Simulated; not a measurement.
```xyz
7
Lattice="5.544 0.000 0.000 0.000 2.772 0.000 0.000 0.000 22.880" Properties=species:S:1:pos:R:3 subject="Simulated STM of Pt(100)-(2x1) missing row" method="plane-wave DFT, r2SCAN, built-in PAW; Tersoff-Hamann images (and 1 further level or step)" program="unnamed code" settings_of_one_run="cutoff 500 eV, 12×22×1 k-mesh, Fermi-Dirac occupations, smearing width 0.05 eV, surface Pt(100)-(2x1) missing row, biases (-0.1, -0.5, -1, 0.1, 0.5, 1) V, heights (2.5, 4) Å" cost="4 runs, 8.9 min in all on 4 threads of Arm Neoverse V2, shared host (the runs of this entry)" notes="The program’s warnings: xc potential rough in thin density. Windows of 0.1 eV or less hold few states of the mesh, so their images are sensitive to sampling. The in-plane cell was held at the value typed in, not relaxed. Spin-orbit coupling is left out, which matters for the bands of elements this heavy." work_function="5.24 eV" filled_states_sample_bias_minus_0p1_v_setpoint_the_mean_density_at_4_a="corrugation 0.52 Å, highest over Pt" filled_states_sample_bias_minus_0p5_v_setpoint_the_mean_density_at_4_a="corrugation 0.57 Å, highest over Pt" filled_states_sample_bias_minus_1_v_setpoint_the_mean_density_at_4_a="corrugation 0.77 Å, highest over Pt" empty_states_sample_bias_plus_0p1_v_setpoint_the_mean_density_at_4_a="corrugation 0.60 Å, highest over Pt" empty_states_sample_bias_plus_0p5_v_setpoint_the_mean_density_at_4_a="corrugation 0.63 Å, highest over Pt" empty_states_sample_bias_plus_1_v_setpoint_the_mean_density_at_4_a="corrugation 0.69 Å, highest over Pt"
Pt    1.386    1.386    8.500
Pt    4.158    1.386    8.500
Pt    0.000    0.000   10.460
Pt    2.772    0.000   10.460
Pt    1.458    1.386   12.423
Pt    4.086    1.386   12.423
Pt    0.000    0.000   14.154
```

[Logs are printed without paths, hosts, clocks, repeated set-up lines and the standing remarks that a program may print on its own settings, such as how far it seeks lower states.]

[Hosts, paths, dates, database ids (printed as entryN), source tags and the programs' standing remarks are cut or masked in the printed files.]
